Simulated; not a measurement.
# Calculated records

**Localised basis functions on generalised stacking fault on (110) of a LiCl-LiBr solid solution (56 atoms)**

The cell holds 56 atoms: 28 Li, 10 Br and 18 Cl. Its edges and angles: a = 7.448 Å, b = 5.266 Å, c = 26.313 Å, α = 90.0°, β = 86.6°, γ = 90.0°. It derives from LiCl and LiBr. rock-salt LiCl (a = 5.2663 A), cell with z along [110], 2 x 1 x 7 periods; the third cell vector is tilted by 0.417 of 1/2[1-10] and lengthened by 0.2 A, so the cell holds one fault; displaced by a Gaussian of 0.01 A; 10 of 28 Cl sites given to Br at random (lattice constant by Vegard's rule between LiCl and LiBr). The structure's axis is c.

| Property | Result |
| --- | --- |
| method | Kohn-Sham DFT, PBE, PAW (set soft_2), plane waves (and 3 further levels or steps) |
| program | unnamed code |
| settings of one run | cutoff 420 eV, 2×3×1 k-mesh, Fermi-Dirac occupations, smearing width 0.025 eV, threads 4, repeats 1×1×1 |
| cost | 14 runs, 14 min in all on 4 threads of Intel Xeon 6975P-C (Granite Rapids), shared host (the runs of this entry) |
| notes | The geometry was built by rule, was displaced at random and isn’t relaxed at this level: its force components are 0.46 eV/Å r.m.s. The host structure and its lattice constant were typed by rule, without a check against the phase diagram. |
| free energy per atom | -948.0021 eV/atom |
| density | 2.63 g/cm³ |
| pressure | 1.319 GPa |
| r.m.s. force component | 0.457 eV/Å |
| spacing of highest filled and lowest empty level | 5.346 eV |
| wall time of the 13 DFT runs | 14 min |

Against plane waves at 750 eV, the forces differ by 0.1 meV/Å (0.022 %) with support functions medium, and by 0.024 meV/Å in the closest run (support functions high). At 56 atoms the fastest of the runs at a preset level, support functions low, takes 2.0 times the time of plane waves, in 15 SCF cycles against 7.

[Hosts, paths, dates, database ids (printed as entryN), source tags and the programs' standing remarks are cut or masked in the printed files.]
